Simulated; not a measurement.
# (CdO)1(HfN)2 [001] superlattice, started as rocksalt type: phonon inputs changed

Which inputs matter for the phonons of (CdO)1(HfN)2 [001] superlattice, started as rocksalt type, and which break the run?

Calculated with an electronic-structure code; DFT LDA, scalar-relativistic, plane waves, PAW.

This is a report of a sequence of runs, with most program output left out.

The structure was built from a prototype and need not be the compound's stable phase.

## (1) The structure

The structure is tetragonal, space group I4/mmm (No. 139). Conventional cell: a = 3.170 Å, b = 3.170 Å, c = 13.957 Å, α = 90.00°, β = 90.00°, γ = 90.00°. Cd has 4 O at 2.24 Å and 2 N at 2.35 Å nearest. Hf has 5 N at 2.22 to 2.24 Å and 1 O at 2.41 Å nearest. N has 5 Hf at 2.22 to 2.24 Å and 1 Cd at 2.35 Å nearest. Nearest to O lie 4 Cd at 2.24 Å and 2 Hf at 2.41 Å. Farther neighbours and most contacts between anions are not listed.

## (2) Zone-centre response

The cell comes from relaxations at this level that are not shown. The zone centre is the only wavevector solved here; it holds the modes that light can see, as far as symmetry allows. No field response is asked, since the mesh shows no gap.

Input file input.yaml:

```yaml
crystal:
  lattice:
    - [2.241213448, 2.241213448, 0.0]
    - [-2.241213448, 2.241213448, 0.0]
    - [2.241213448, 0.0, 6.9784694909]
  atoms:
    - { symbol: Cd, position: [0.0, 0.0, 0.0] }
    - { symbol: Hf, position: [0.32736112, 0.67263888, 0.3452777599] }
    - { symbol: Hf, position: [0.67263888, 0.32736112, 0.6547222401] }
    - { symbol: "N", position: [0.8314756613, 0.1685243387, 0.3370486774] }
    - { symbol: "N", position: [0.1685243387, 0.8314756613, 0.6629513226] }
    - { symbol: O, position: [0.5, 0.5, 0.0] }
kpoints:
  mp_grid: { grid: [12, 12, 12] }
hamiltonian:
  xc: lda
scf:
  occupations: { method: methfessel_paxton, width: 0.2 }
output:
  eigenvalues: true
phonons:
  method: dfpt
```

Run with:

```console
$ dft run input.yaml --threads 8 --pin off --max-ram 14336MiB --backend cpu --events-out ev --progress --plain --runs-dir out
```

The job ended after 6.3 min (8 threads of Arm Neoverse V2, shared host; peak memory 5.4 GiB; 46 min of CPU time).

Numbers from this step:

- volume per atom: 11.68 Å³
- gap on the k-mesh: 0 eV
- sum-rule residual before enforcement: 5.22e-5 eV/Å²
- point group: 4/mmm
- highest optical mode at the zone centre (no LO-TO term): 530.2 cm⁻¹
- lowest optical zone-centre mode: 82.45 cm⁻¹

Patterns of degenerate modes are one choice out of their space. The modes at Γ (shares of kinetic energy by element, %):

```csv
mode,frequency (cm⁻¹),symmetry,Cd %,Hf %,N %,O %
1,0.0,acoustic,22,70,5,3
2,0.0,acoustic,22,70,5,3
3,0.0,acoustic,22,70,5,3
4,82.5,Eu,69,23,2,6
5,82.5,Eu,69,23,2,6
6,120.9,Eg,0,95,5,0
7,120.9,Eg,0,95,5,0
8,125.9,A2u,43,3,2,51
9,164.2,A1g,0,98,2,0
10,172.6,A2u,34,24,1,41
11,393.9,A1g,0,2,98,0
12,408.2,Eu,9,0,0,91
13,408.2,Eu,9,0,0,91
14,462.7,Eg,0,5,95,0
15,462.7,Eg,0,5,95,0
16,466.5,Eu,0,8,92,0
17,466.5,Eu,0,8,92,0
18,530.2,A2u,1,3,91,5
```

Displacements in mode 4 (82.5 cm⁻¹), the largest set to 1:
```
Cd1  0.00  1.00  0.00
Hf2  0.00 -0.32  0.00
Hf3  0.00 -0.32  0.00
N4   0.00 -0.37  0.00
N5   0.00 -0.37  0.00
O6   0.00  0.77  0.00
```

Displacements in mode 13 (408.2 cm⁻¹), the largest set to 1:
```
Cd1  0.00 -0.12  0.00
Hf2  0.00 -0.01  0.00
Hf3  0.00 -0.01  0.00
N4   0.00  0.05  0.00
N5   0.00  0.05  0.00
O6   0.00  1.00  0.00
```

Before it was imposed, the acoustic sum rule was missed by 5.2e-5 eV/Å². Small misses are needed for a sound result but don't prove that mesh and cutoff are converged. The lowest optical mode is real, 82.5 cm⁻¹.

## (3) Test: a path without a q mesh

The change under test: a path without a q mesh. Against the base run the input also has a cap on SCF iterations.

Edit input.yaml of step 2 so:

```diff
@@ -18,2 +18,3 @@
   occupations: { method: methfessel_paxton, width: 0.2 }
+  max_iter: 60
 output:
@@ -22 +23,2 @@
   method: dfpt
+  qpath: { path: [[0, 0, 0], [0.5, 0, 0]], npoints: 10 }
```

Wall time 0.02 s (8 threads); peak memory 0.031 GiB.

The program refused the input before any cycle.

The program's message: “Error: invalid value for `phonons.qpath`: set with method: dfpt but no qmesh — the dispersion is interpolated from the force constants that qmesh's solves give; without qmesh the run has at most the z …”

The fault put into the input: a path without a q mesh.

## (4) Test: shifted k mesh

The change under test: shifted k mesh. A shifted mesh samples other points and can lower the symmetry. Against the base run the input also has a 2×2×2 q mesh.

input.yaml, the sections that differ from step 3:

```yaml
kpoints:
  mp_grid: { grid: [12, 12, 12], shift: [0.5, 0.5, 0.5] }
scf:
  occupations: { method: methfessel_paxton, width: 0.2 }
phonons:
  method: dfpt
  qmesh: [2, 2, 2]
  temperatures: { t_max: 1000, t_step: 50 }
  qpath:
    path:
      - [[0.0, 0.0, 0.0], [0.5, 0.5, 0.0], [0.5, 0.5, 0.25], [0.5, 0.0, 0.5], [0.0, 0.0, 0.0], [0.0, 0.0, 0.5], [0.47421388, 0.0, 0.73710694]]
      - [[0.52578612, 0.0, 0.26289306], [0.0, 0.0, 0.0]]
      - [[0.5, 0.5, 0.0], [0.52578612, 0.47421388, 0.02578612]]
      - [[0.47421388, 0.47421388, 0.5], [0.0, 0.0, 0.5]]
    npoints: 10
# crystal, hamiltonian, output: as in step 3
```

Wall time 29 min (8 threads); peak memory 7.9 GiB.

The run was cut off at the time limit after its SCF cycle had converged; no result of it is taken.

The program's message: “Warning: rende”

## (5) Summary of results

| Quantity | Value |
| --- | --- |
| highest optical mode at the zone centre (no LO-TO term), base | 530 cm⁻¹ |
| lowest optical zone-centre mode, base | 82.5 cm⁻¹ |

What this shows: With a path without a q mesh the run was refused at the start: a path without a q mesh. With shifted k mesh the run was stopped at its time limit after 1732 s, which says nothing on the setting. With no gap, or one that is small against the smearing, the frequencies hang on the k mesh and the smearing, most of all near Kohn anomalies. Spin-orbit coupling is left out, which can matter for the heavy elements here. The starting cell was built on a prototype and not taken from a measurement, so the phase need not exist. These are harmonic frequencies at zero temperature: anharmonic shifts, linewidths and thermal expansion are left out.

[Logs are printed without paths, hosts, clocks, repeated set-up lines and the standing remarks that a program may print on its own settings, such as how far it seeks lower states.]

[Hosts, paths, dates, database ids (printed as entryN), source tags and the programs' standing remarks are cut or masked in the printed files.]
